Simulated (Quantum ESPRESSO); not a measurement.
# The valence band of ScAl3 as photoemission sees it, part 3 of 18

Aim: the valence spectrum of ScAl3 from He I to hard X-rays, and which orbitals make each feature.

Quantum ESPRESSO 7.5; DFT, PBE, plane waves, ultrasoft GBRV pseudopotentials, scalar-relativistic (the session's first sound run).

So far, pressure (GPa): step 2 (the base run: self-consistent run) 0.955.

## (4) Projected DOS and spectra

projwfc.x splits the states by atom and shell, which the spectra need, since each shell has its own cross section.

The input, projwfc.in:

```
&projwfc
  prefix = 'pes'
  outdir = './tmp'
  filpdos = 'pes'
  ngauss = 0
  degauss = 0.00735
  DeltaE = 0.05
  Emin = -20.77
  Emax = 21.23
/
```

Run with:

```sh
$ OMP_NUM_THREADS=1 mpirun -n 4 projwfc.x -nk 4 -in projwfc.in > projwfc.out
```

The program printed:

```text
[banner, memory and clock lines left out]
Program PROJWFC v.7.5 starts

          URL

     ./tmp/pes.save/

     IMPORTANT: XC functional enforced from input :
     Exchange-correlation= PBE
                           (   1   4   3   4   0   0   0)
     Any further DFT definition will be discarded
     Please, verify this is what you really want

     G-vector sticks info

     Check: negative core charge=   -0.000001

     Gaussian broadening (read from input): ngauss,degauss=   0    0.007350

     Calling projwave ....

  Problem Sizes
  natomwfc =           25
  nbnd     =           22
  nkstot   =          120
  npwx     =         1996
  nkb      =           45

     Atomic states used for projection
     (read from pseudopotential files):

     state #   1: atom   1 (Sc ), wfc  1 (l=0 m= 1)
     state #   2: atom   1 (Sc ), wfc  2 (l=1 m= 1)
     state #   3: atom   1 (Sc ), wfc  2 (l=1 m= 2)
     state #   4: atom   1 (Sc ), wfc  2 (l=1 m= 3)
     state #   5: atom   1 (Sc ), wfc  3 (l=0 m= 1)
     state #   6: atom   1 (Sc ), wfc  4 (l=2 m= 1)
     state #   7: atom   1 (Sc ), wfc  4 (l=2 m= 2)
     state #   8: atom   1 (Sc ), wfc  4 (l=2 m= 3)
     state #   9: atom   1 (Sc ), wfc  4 (l=2 m= 4)
     state #  10: atom   1 (Sc ), wfc  4 (l=2 m= 5)
     state #  11: atom   1 (Sc ), wfc  5 (l=1 m= 1)
     state #  12: atom   1 (Sc ), wfc  5 (l=1 m= 2)
     state #  13: atom   1 (Sc ), wfc  5 (l=1 m= 3)
     state #  14: atom   2 (Al ), wfc  1 (l=0 m= 1)
     state #  15: atom   2 (Al ), wfc  2 (l=1 m= 1)
     state #  16: atom   2 (Al ), wfc  2 (l=1 m= 2)
     state #  17: atom   2 (Al ), wfc  2 (l=1 m= 3)
     state #  18: atom   3 (Al ), wfc  1 (l=0 m= 1)
     state #  19: atom   3 (Al ), wfc  2 (l=1 m= 1)
     state #  20: atom   3 (Al ), wfc  2 (l=1 m= 2)
     state #  21: atom   3 (Al ), wfc  2 (l=1 m= 3)
     state #  22: atom   4 (Al ), wfc  1 (l=0 m= 1)
     state #  23: atom   4 (Al ), wfc  2 (l=1 m= 1)
     state #  24: atom   4 (Al ), wfc  2 (l=1 m= 2)
     state #  25: atom   4 (Al ), wfc  2 (l=1 m= 3)

 k =   0.0000000000  0.0000000000  0.0000000000
==== e(   1) =   -39.77757 eV ====
     psi = 0.979*[#   1]+0.007*[#  14]+0.007*[#  18]+0.007*[#  22]
    |psi|^2 = 1.000
==== e(   2) =   -18.47800 eV ====
     psi = 0.327*[#   2]+0.327*[#   3]+0.327*[#   4]+0.003*[#  16]+0.003*[#  17]
          +0.003*[#  19]+0.003*[#  21]+0.003*[#  23]+0.003*[#  24]+0.001*[#  11]
          +0.001*[#  12]+0.001*[#  13]
    |psi|^2 = 1.000
==== e(   3) =   -18.47800 eV ====
     psi = 0.327*[#   2]+0.327*[#   3]+0.327*[#   4]+0.003*[#  16]+0.003*[#  17]
          +0.003*[#  19]+0.003*[#  21]+0.003*[#  23]+0.003*[#  24]+0.001*[#  11]
          +0.001*[#  12]+0.001*[#  13]
    |psi|^2 = 1.000
==== e(   4) =   -18.47800 eV ====
     psi = 0.327*[#   2]+0.327*[#   3]+0.327*[#   4]+0.003*[#  16]+0.003*[#  17]
          +0.003*[#  19]+0.003*[#  21]+0.003*[#  23]+0.003*[#  24]+0.001*[#  11]
          +0.001*[#  12]+0.001*[#  13]
    |psi|^2 = 1.000
==== e(   5) =    -0.84635 eV ====
     psi = 0.354*[#   5]+0.209*[#  14]+0.209*[#  18]+0.209*[#  22]+0.016*[#   1]

    |psi|^2 = 0.996
==== e(   6) =     6.59496 eV ====
     psi = 0.261*[#   6]+0.261*[#   9]+0.146*[#  14]+0.146*[#  18]+0.146*[#  22]

    |psi|^2 = 0.960
==== e(   7) =     6.59496 eV ====
     psi = 0.261*[#   6]+0.261*[#   9]+0.146*[#  14]+0.146*[#  18]+0.146*[#  22]

    |psi|^2 = 0.960
==== e(   8) =     7.37007 eV ====
     psi = 0.121*[#  15]+0.121*[#  20]+0.121*[#  25]+0.095*[#  16]+0.095*[#  17]
          +0.095*[#  19]+0.095*[#  21]+0.095*[#  23]+0.095*[#  24]+0.019*[#  11]
          +0.019*[#  12]+0.019*[#  13]+0.003*[#   2]+0.003*[#   3]+0.003*[#   4]

    |psi|^2 = 0.998
==== e(   9) =     7.37007 eV ====
     psi = 0.121*[#  15]+0.121*[#  20]+0.121*[#  25]+0.095*[#  16]+0.095*[#  17]
          +0.095*[#  19]+0.095*[#  21]+0.095*[#  23]+0.095*[#  24]+0.019*[#  11]
          +0.019*[#  12]+0.019*[#  13]+0.003*[#   2]+0.003*[#   3]+0.003*[#   4]

    |psi|^2 = 0.998
==== e(  10) =     7.37007 eV ====
     psi = 0.121*[#  15]+0.121*[#  20]+0.121*[#  25]+0.095*[#  16]+0.095*[#  17]
          +0.095*[#  19]+0.095*[#  21]+0.095*[#  23]+0.095*[#  24]+0.019*[#  11]
          +0.019*[#  12]+0.019*[#  13]+0.003*[#   2]+0.003*[#   3]+0.003*[#   4]

    |psi|^2 = 0.998
==== e(  11) =    10.51089 eV ====
     psi = 0.466*[#   5]+0.087*[#  14]+0.087*[#  18]+0.087*[#  22]+0.003*[#   1]

    |psi|^2 = 0.731
==== e(  12) =    10.53150 eV ====
     psi = 0.305*[#   7]+0.305*[#   8]+0.305*[#  10]
    |psi|^2 = 0.915
==== e(  13) =    10.53150 eV ====
     psi = 0.305*[#   7]+0.305*[#   8]+0.305*[#  10]
    |psi|^2 = 0.915
==== e(  14) =    10.53150 eV ====
     psi = 0.305*[#   7]+0.305*[#   8]+0.305*[#  10]
    |psi|^2 = 0.915
==== e(  15) =    13.94468 eV ====
     psi = 0.229*[#   6]+0.229*[#   9]+0.177*[#  14]+0.177*[#  18]+0.177*[#  22]

    |psi|^2 = 0.988
==== e(  16) =    13.94468 eV ====
     psi = 0.229*[#   6]+0.229*[#   9]+0.177*[#  14]+0.177*[#  18]+0.177*[#  22]

    |psi|^2 = 0.988
[...]
psi = 0.165*[#  16]+0.165*[#  17]+0.165*[#  19]+0.165*[#  21]+0.165*[#  23]
          +0.165*[#  24]
[...]
psi = 0.165*[#  16]+0.165*[#  17]+0.165*[#  19]+0.165*[#  21]+0.165*[#  23]
          +0.165*[#  24]
[...]
psi = 0.165*[#  16]+0.165*[#  17]+0.165*[#  19]+0.165*[#  21]+0.165*[#  23]
          +0.165*[#  24]
[...]
psi = 0.024*[#   7]+0.024*[#   8]+0.024*[#  10]
[...]
psi = 0.024*[#   7]+0.024*[#   8]+0.024*[#  10]
[...]
psi = 0.024*[#   7]+0.024*[#   8]+0.024*[#  10]
[...]
k =   0.0000000000  0.0000000000  0.0714285714
[...]
psi = 0.973*[#   1]+0.006*[#  14]+0.006*[#  18]+0.006*[#  22]+0.001*[#  16]
          +0.001*[#  17]+0.001*[#  19]+0.001*[#  21]+0.001*[#  23]+0.001*[#  24]

[...]
+0.002*[#  19]+0.002*[#  21]+0.002*[#  23]+0.002*[#  24]+0.001*[#  11]
          +0.001*[#  12]+0.001*[#  13]
[...]
+0.003*[#  19]+0.003*[#  21]+0.003*[#  23]+0.003*[#  24]+0.001*[#  11]
          +0.001*[#  12]+0.001*[#  13]
[...]
+0.003*[#  19]+0.003*[#  21]+0.003*[#  23]+0.003*[#  24]+0.001*[#  11]
          +0.001*[#  12]+0.001*[#  13]
[...]
+0.008*[#  11]+0.008*[#  12]+0.008*[#  13]+0.004*[#  15]+0.004*[#  20]
          +0.004*[#  25]+0.002*[#  16]+0.002*[#  17]+0.002*[#  19]+0.002*[#  21]
          +0.002*[#  23]+0.002*[#  24]
[...]
+0.034*[#  15]+0.034*[#  20]+0.034*[#  25]+0.032*[#  16]+0.032*[#  17]
[...]
+0.054*[#  24]
[...]
+0.031*[#  22]
[...]
+0.019*[#  24]+0.003*[#   6]+0.003*[#   9]
[...]
k =   0.0000000000  0.0000000000  0.2142857143
[...]
+0.002*[#   5]+0.002*[#  14]+0.002*[#  18]+0.002*[#  22]
[...]
+0.001*[#  21]+0.001*[#  23]+0.001*[#  24]
[...]
+0.001*[#  12]+0.001*[#  13]
[...]
+0.016*[#  24]
[...]
+0.002*[#   2]+0.002*[#   3]+0.002*[#   4]
[...]
+0.002*[#   2]+0.002*[#   3]+0.002*[#   4]
[...]
+0.005*[#  11]+0.005*[#  12]+0.005*[#  13]
[...]
psi = 0.310*[#   7]+0.310*[#   8]+0.310*[#  10]
[...]
+0.008*[#   1]+0.006*[#  15]+0.006*[#  20]+0.006*[#  25]
[...]
+0.048*[#  24]
[...]
+0.004*[#   1]
[...]
+0.015*[#  24]+0.002*[#   6]+0.002*[#   9]
[...]
k =   0.0000000000  0.0000000000  0.2857142857
[...]
+0.001*[#   2]+0.001*[#   3]+0.001*[#   4]
[...]
+0.001*[#   2]+0.001*[#   3]+0.001*[#   4]
[...]
psi = 0.313*[#   7]+0.313*[#   8]+0.313*[#  10]
[...]
+0.012*[#  21]+0.012*[#  23]+0.012*[#  24]+0.005*[#   1]
[...]
+0.007*[#  25]+0.001*[#  11]+0.001*[#  12]+0.001*[#  13]
[...]
k =   0.0000000000  0.0000000000  0.3571428571
[...]
+0.002*[#  22]+0.002*[#  15]+0.002*[#  20]+0.002*[#  25]
[...]
psi = 0.317*[#   7]+0.317*[#   8]+0.317*[#  10]
[...]
+0.006*[#  14]+0.006*[#  18]+0.006*[#  22]+0.003*[#   1]
[...]
+0.008*[#  25]+0.001*[#  11]+0.001*[#  12]+0.001*[#  13]
[...]
psi = 0.005*[#   7]+0.005*[#   8]+0.005*[#  10]
[...]
k =   0.0000000000  0.0000000000  0.4285714286
[...]
+0.002*[#  22]+0.002*[#  15]+0.002*[#  20]+0.002*[#  25]
[...]
psi = 0.319*[#   7]+0.319*[#   8]+0.319*[#  10]
[...]
psi = 0.001*[#   7]+0.001*[#   8]+0.001*[#  10]
[...]
+0.005*[#  25]+0.001*[#  11]+0.001*[#  12]+0.001*[#  13]
[...]
k =   0.0000000000  0.0000000000 -0.5000000000
[...]
psi = 0.327*[#  14]+0.327*[#  18]+0.327*[#  22]
[...]
+0.134*[#  24]+0.059*[#  11]+0.059*[#  12]+0.059*[#  13]
[...]
+0.134*[#  24]+0.059*[#  11]+0.059*[#  12]+0.059*[#  13]
[...]
psi = 0.320*[#   7]+0.320*[#   8]+0.320*[#  10]
[...]
k =   0.0000000000  0.0714285714  0.0714285714
[...]
+0.002*[#  19]+0.002*[#  21]+0.002*[#  23]+0.002*[#  24]
[...]
+0.006*[#  13]+0.001*[#   2]+0.001*[#   3]+0.001*[#   4]
[...]
+0.010*[#  19]+0.010*[#  21]+0.010*[#  23]+0.010*[#  24]
[...]
k =   0.0000000000  0.0714285714  0.1428571429
[...]
k =   0.0000000000  0.0714285714  0.2142857143
[...]
k =   0.0000000000  0.0714285714  0.2857142857
[...]
k =   0.0000000000  0.0714285714  0.3571428571
[...]
k =   0.0000000000  0.0714285714  0.4285714286
[...]
k =   0.0000000000  0.0714285714 -0.5000000000
[...]
+0.034*[#  12]+0.034*[#  13]
[...]
+0.029*[#  23]+0.029*[#  24]
[...]
+0.009*[#  20]+0.009*[#  25]
[...]
==== e(  
[... cut ...]
2 = 0.548

 k =   0.2857142857  0.3571428571  0.4285714286
[...]
+0.002*[#   6]+0.002*[#   9]
[...]
+0.001*[#   5]
[...]
+0.002*[#   5]
[...]
+0.004*[#   6]+0.004*[#   9]
[...]
+0.003*[#   9]
[...]
k =   0.2857142857  0.3571428571 -0.5000000000
[...]
+0.002*[#  13]
[...]
+0.002*[#   4]
[...]
+0.003*[#   3]+0.003*[#   4]
[...]
+0.002*[#   4]
[...]
+0.003*[#   3]+0.003*[#   4]
[...]
+0.002*[#   3]+0.002*[#   4]
[...]
+0.001*[#  13]
[...]
+0.006*[#   1]+0.004*[#  14]+0.004*[#  18]+0.004*[#  22]
[...]
+0.081*[#  22]+0.022*[#  15]+0.022*[#  20]+0.022*[#  25]
[...]
+0.004*[#  11]+0.004*[#  12]+0.004*[#  13]
[...]
+0.010*[#  23]+0.010*[#  24]+0.006*[#   6]+0.006*[#   9]
[...]
+0.002*[#  11]+0.002*[#  12]+0.002*[#  13]
[...]
+0.002*[#  14]+0.002*[#  18]+0.002*[#  22]
[...]
+0.011*[#  14]+0.011*[#  18]+0.011*[#  22]
[...]
+0.001*[#  11]+0.001*[#  12]+0.001*[#  13]
[...]
k =   0.2857142857  0.4285714286  0.4285714286
[...]
+0.002*[#  13]
[...]
+0.004*[#  19]+0.004*[#  21]+0.004*[#  23]+0.004*[#  24]
[...]
+0.005*[#  19]+0.005*[#  21]+0.005*[#  23]+0.005*[#  24]
[...]
+0.003*[#  19]+0.003*[#  21]+0.003*[#  23]+0.003*[#  24]
[...]
+0.002*[#   2]+0.002*[#   3]+0.002*[#   4]
    |psi|^2 = 0.996
==== e(   6) =     4.04330 eV ====
     psi = 0.150*[#  14]+0.150*[#  18]+0.150*[#  22]+0.062*[#  11]+0.062*[#  12]
[...]
+0.003*[#   4]+0.002*[#   6]+0.002*[#   9]
    |psi|^2 = 0.994
==== e(   7) =     4.16795 eV ====
     psi = 0.128*[#  14]+0.128*[#  18]+0.128*[#  22]+0.047*[#   7]+0.047*[#   8]
[...]
|psi|^2 = 0.995
==== e(   8) =     5.91444 eV ====
     psi = 0.103*[#  16]+0.103*[#  17]+0.103*[#  19]+0.103*[#  21]+0.103*[#  23]
[...]
|psi|^2 = 0.996
==== e(   9) =     6.28555 eV ====
     psi = 0.115*[#  15]+0.115*[#  20]+0.115*[#  25]+0.056*[#  16]+0.056*[#  17]
[...]
+0.002*[#   2]+0.002*[#   3]+0.002*[#   4]
    |psi|^2 = 0.994
==== e(  10) =     7.19082 eV ====
     psi = 0.097*[#  16]+0.097*[#  17]+0.097*[#  19]+0.097*[#  21]+0.097*[#  23]
          +0.097*[#  24]+0.075*[#   7]+0.075*[#   8]+0.075*[#  10]+0.035*[#  14]
          +0.035*[#  18]+0.035*[#  22]+0.018*[#  11]+0.018*[#  12]+0.018*[#  13]
          +0.005*[#   6]+0.005*[#   9]+0.003*[#   2]+0.003*[#   3]+0.003*[#   4]

    |psi|^2 = 0.992
==== e(  11) =     7.60741 eV ====
     psi = 0.079*[#   7]+0.079*[#   8]+0.079*[#  10]+0.072*[#  15]+0.072*[#  20]
          +0.072*[#  25]+0.067*[#  14]+0.067*[#  18]+0.067*[#  22]+0.051*[#  16]
          +0.051*[#  17]+0.051*[#  19]+0.051*[#  21]+0.051*[#  23]+0.051*[#  24]
          +0.009*[#   5]+0.003*[#  11]+0.003*[#  12]+0.003*[#  13]+0.002*[#   6]
          +0.002*[#   9]+0.002*[#   2]+0.002*[#   3]+0.002*[#   4]
    |psi|^2 = 0.985
==== e(  12) =    11.20144 eV ====
     psi = 0.508*[#   5]+0.151*[#   6]+0.151*[#   9]+0.024*[#   7]+0.024*[#   8]
          +0.024*[#  10]+0.021*[#  11]+0.021*[#  12]+0.021*[#  13]+0.009*[#   1]
          +0.003*[#  14]+0.003*[#  18]+0.003*[#  22]+0.001*[#  16]+0.001*[#  17]
          +0.001*[#  19]+0.001*[#  21]+0.001*[#  23]+0.001*[#  24]
    |psi|^2 = 0.972
==== e(  13) =    11.77069 eV ====
     psi = 0.474*[#   6]+0.474*[#   9]+0.005*[#  16]+0.005*[#  17]+0.005*[#  19]
          +0.005*[#  21]+0.005*[#  23]+0.005*[#
```

The job ended after 1.5 s (4 MPI ranks of Arm Neoverse V1, shared host).

Numbers from this step:

```yaml
zero_of_energy: Fermi level
share_of_occupied_states_in_no_projected_shell: 0.0052 of the occupied states in the window
dos_at_the_fermi_level: 1.254 states/eV/cell
```

The DOS has structure finer than the step of the table below, so its rows give means over 2 eV, whole bins alone (the curve runs from -29.5 to 6.58 eV). Peaks (eV: height): total -27.7: 31.4, 2.4: 4.54; Al 3p -2.8: 1.35, -2.2: 1.54, -1.7: 2.07, 6.5: 1.71; Sc 3d -1.7: 1.01, 2.4: 2.96, 4.0: 1.71, 6.5: 0.699; Al 3s 3.5: 0.799, 4.0: 0.763, 4.6: 0.611, 5.7: 0.615; Sc 4p -5.4: 0.273, 2.9: 0.349, 3.5: 0.311, 5.8: 0.278.

Table of DOS by E, zero at the Fermi level; means over each step; values in states/eV/cell:

| E (eV) | total | Al 3p | Sc 3d | Al 3s | Sc 4p | Sc 4s | Sc 3p |
| --- | --- | --- | --- | --- | --- | --- | --- |
| -28 | 3.00 | 0.0438 | 2.4e-4 | 0.00622 | 0.00572 | 4.0e-4 | 2.94 |
| -26 | 0 | 0 | 0 | 0 | 0 | 0 | 0 |
| -24 | 0 | 0 | 0 | 0 | 0 | 0 | 0 |
| -22 | 0 | 0 | 0 | 0 | 0 | 0 | 0 |
| -20 | 0 | 0 | 0 | 0 | 0 | 0 | 0 |
| -18 | 0 | 0 | 0 | 0 | 0 | 0 | 0 |
| -16 | 0 | 0 | 0 | 0 | 0 | 0 | 0 |
| -14 | 0 | 0 | 0 | 0 | 0 | 0 | 0 |
| -12 | 0 | 0 | 0 | 0 | 0 | 0 | 0 |
| -10 | 0.175 | 0.0355 | 4.8e-4 | 0.0736 | 0.0306 | 0.0340 | 0 |
| -8 | 0.714 | 0.260 | 0.0218 | 0.219 | 0.171 | 0.0399 | 0 |
| -6 | 1.06 | 0.451 | 0.0756 | 0.318 | 0.160 | 0.0488 | 0 |
| -4 | 1.28 | 0.635 | 0.189 | 0.314 | 0.100 | 0.0309 | 0 |
| -2 | 2.13 | 1.25 | 0.581 | 0.166 | 0.0889 | 0.0193 | 0 |
| 0 | 1.54 | 0.637 | 0.637 | 0.148 | 0.0421 | 0.0250 | 0 |
| 2 | 3.21 | 0.670 | 1.74 | 0.277 | 0.198 | 0.185 | 0 |
| 4 | 2.71 | 0.742 | 0.941 | 0.579 | 0.209 | 0.0650 | 0 |

Simulated valence spectra by photon energy, shown to 13 eV, since a deeper line would dwarf them at some energies; the 100 % can be that line's tail at the edge; this run's widths, added to any smearing of the DOS itself: Gaussian 0.15 eV, Lorentzian 0.2 eV plus 0.05 an eV of depth. Table of intensity by binding energy, zero at the Fermi level; values in % of the maximum within 13 eV:

| binding energy (eV) | 21.2 eV | 60 eV | 1486.7 eV | 8047.8 eV |
| --- | --- | --- | --- | --- |
| -1.0 | 2.43 | 2.42 | 3.44 | 2.11 |
| -0.5 | 5.08 | 4.96 | 5.09 | 3.19 |
| 0.0 | 35.5 | 33.7 | 21.1 | 13.2 |
| 0.5 | 72.0 | 68.5 | 41.2 | 25.5 |
| 1.0 | 75.6 | 73.3 | 48.4 | 30.6 |
| 1.5 | 96.5 | 95.7 | 64.5 | 39.1 |
| 2.0 | 72.8 | 75.8 | 65.6 | 43.1 |
| 2.5 | 51.0 | 55.6 | 67.2 | 50.9 |
| 3.0 | 39.6 | 44.5 | 71.7 | 60.6 |
| 3.5 | 32.1 | 36.5 | 74.1 | 67.6 |
| 4.0 | 27.0 | 30.3 | 74.5 | 71.2 |
| 4.5 | 27.1 | 30.0 | 89.0 | 87.7 |
| 5.0 | 25.4 | 28.7 | 99.9 | 99.9 |
| 5.5 | 19.3 | 23.2 | 93.8 | 94.3 |
| 6.0 | 13.8 | 17.4 | 74.5 | 75.7 |
| 6.5 | 11.3 | 14.4 | 62.2 | 63.4 |
| 7.0 | 10.3 | 13.3 | 58.3 | 58.9 |
| 7.5 | 8.47 | 11.1 | 55.2 | 54.9 |
| 8.0 | 7.13 | 9.64 | 57.4 | 58.0 |
| 8.5 | 5.62 | 7.74 | 53.3 | 55.6 |
| 9.0 | 4.28 | 5.85 | 45.8 | 49.2 |
| 9.5 | 3.14 | 4.16 | 36.4 | 40.0 |
| 10.0 | 1.83 | 2.35 | 21.9 | 23.2 |
| 10.5 | 0.903 | 1.16 | 10.9 | 9.78 |
| 11.0 | 0.583 | 0.748 | 7.62 | 5.67 |
| 11.5 | - | 0.562 | 6.45 | 4.13 |
| 12.0 | - | 0.454 | 5.96 | 3.37 |
| 12.5 | - | 0.382 | 5.78 | 2.94 |

Maxima picked by a test of local sharpness, so broad peaks and shoulders can be missing; peaks within 0.45 eV of a curve's cut are left out. Valence peaks, by row:

| photon energy (eV) | binding energy (eV) | height (% of the maximum within 13 eV) | main shell | its share (%) |
| --- | --- | --- | --- | --- |
| 21.2 | 4.649 | 27.78 | Sc 3d | 74.92 |
| 21.2 | 1.599 | 100 | Sc 3d | 95.23 |
| 21.2 | 0.4486 | 72.58 | Sc 3d | 96.57 |
| 60 | 27.7 | 11.73 | Sc 3p | 95.46 |
| 60 | 4.699 | 30.81 | Sc 3d | 57.87 |
| 60 | 1.599 | 100 | Sc 3d | 82.04 |
| 60 | 0.4486 | 68.98 | Sc 3d | 87.54 |
| 1487 | 27.7 | 1540 | Sc 3p | 99.89 |
| 1487 | 8.049 | 57.51 | Al 3s | 74.81 |
| 1487 | 4.949 | 100 | Al 3s | 81.86 |
| 1487 | 3.549 | 74.38 | Al 3s | 68.87 |
| 1487 | 2.849 | 73.67 | Al 3s | 60.52 |
| 1487 | 2.249 | 70.34 | Al 3s | 51.76 |
| 1487 | 1.699 | 71.95 | Al 3s | 44.82 |
| 1487 | 0.4986 | 41.37 | Al 3s | 45.33 |
| 8048 | 27.7 | 465.3 | Sc 3p | 99.71 |
| 8048 | 8.149 | 58.35 | Al 3s | 81.79 |
| 8048 | 4.999 | 100 | Al 3s | 91.4 |
| 8048 | 3.549 | 68.19 | Al 3s | 83.99 |
| 8048 | 2.899 | 60.9 | Al 3s | 82.37 |
| 8048 | 1.699 | 44.38 | Al 3s | 81.25 |
| 8048 | 0.5486 | 25.7 | Al 3s | 81.87 |

Shapes are the site's partial DOS without matrix elements, which overweights lines from ligand s bands. Intensity against emission energy less the core level's binding energy, zero at the Fermi level; read off at these points; values in % of the unpolarised maximum:

| emission energy less the core level's binding energy (eV) | Sc L-alpha | Al K-beta | Al L2,3 |
| --- | --- | --- | --- |
| -29.0 | 0.0281 | 0.894 | 0.348 |
| -28.0 | 0.0449 | 2.29 | 1.16 |
| -27.0 | 0.0386 | 1.58 | 0.685 |
| -26.0 | 0.0314 | 0.624 | 0.242 |
| -25.0 | 0.0315 | 0.346 | 0.146 |
| -24.0 | 0.0336 | 0.250 | 0.118 |
| -23.0 | 0.0366 | 0.213 | 0.111 |
| -22.0 | 0.0404 | 0.202 | 0.114 |
| -21.0 | 0.0449 | 0.204 | 0.123 |
| -20.0 | 0.0504 | 0.216 | 0.137 |
| -19.0 | 0.0570 | 0.236 | 0.158 |
| -18.0 | 0.0652 | 0.266 | 0.186 |
| -17.0 | 0.0753 | 0.306 | 0.224 |
| -16.0 | 0.0882 | 0.362 | 0.278 |
| -15.0 | 0.105 | 0.439 | 0.358 |
| -14.0 | 0.127 | 0.552 | 0.482 |
| -13.0 | 0.158 | 0.726 | 0.698 |
| -12.0 | 0.204 | 1.03 | 1.14 |
| -11.0 | 0.280 | 1.67 | 2.44 |
| -10.0 | 0.442 | 4.06 | 15.3 |
| -9.0 | 1.05 | 11.4 | 38.0 |
| -8.0 | 2.99 | 20.0 | 51.1 |
| -7.0 | 6.35 | 26.5 | 49.6 |
| -6.0 | 8.67 | 33.4 | 64.5 |
| -5.0 | 19.1 | 39.0 | 99.3 |
| -4.0 | 22.7 | 46.8 | 64.0 |
| -3.0 | 36.0 | 73.8 | 52.0 |
| -2.0 | 72.2 | 96.7 | 34.0 |
| -1.7 | 96.1 | 99.0 | 39.8 |
| -1.6 | 99.3 | 95.6 | 38.7 |
| -1.0 | 76.2 | 61.7 | 27.1 |
| 0.0 | 36.2 | 25.2 | 9.80 |
| 1.0 | 2.30 | 4.21 | 0.609 |

Recipe: projected DOS times atomic cross section and asymmetry factor (linear light, 0° from the polarisation), occupied states only, Fermi edge at 300 K, a Lorentzian width of 0.2 eV growing by 0.05 eV per eV of binding energy, and a resolution of 0.15 eV. Curves are cut 10 eV under the photon energy, above any shell that the free atom's threshold puts out of reach, or at the lower edge of the window: 11.2 eV at 21.2 eV, 29.5 eV at 60 eV, 29.5 eV at 1486.7 eV and 29.5 eV at 8047.8 eV. Matrix elements of the solid and inelastic losses aren't modelled, nor non-dipole terms, which matter above 3 keV.

(Continued in part 4 of 18.)

[Logs are printed without paths, hosts, clocks, repeated set-up lines and the standing remarks that a program may print on its own settings, such as how far it seeks lower states.]

[Hosts, paths, dates, database ids (printed as entryN), source tags and the programs' standing remarks are cut or masked in the printed files.]

[Maps of the electrostatic potential energy from the unnamed code leave out the sawtooth potential of an applied field or a dipole correction, so their vacuum need not be flat; work functions include it.]

[Peak lists hold at most the 14 tallest peaks of each spectrum; further lines can be left out.]
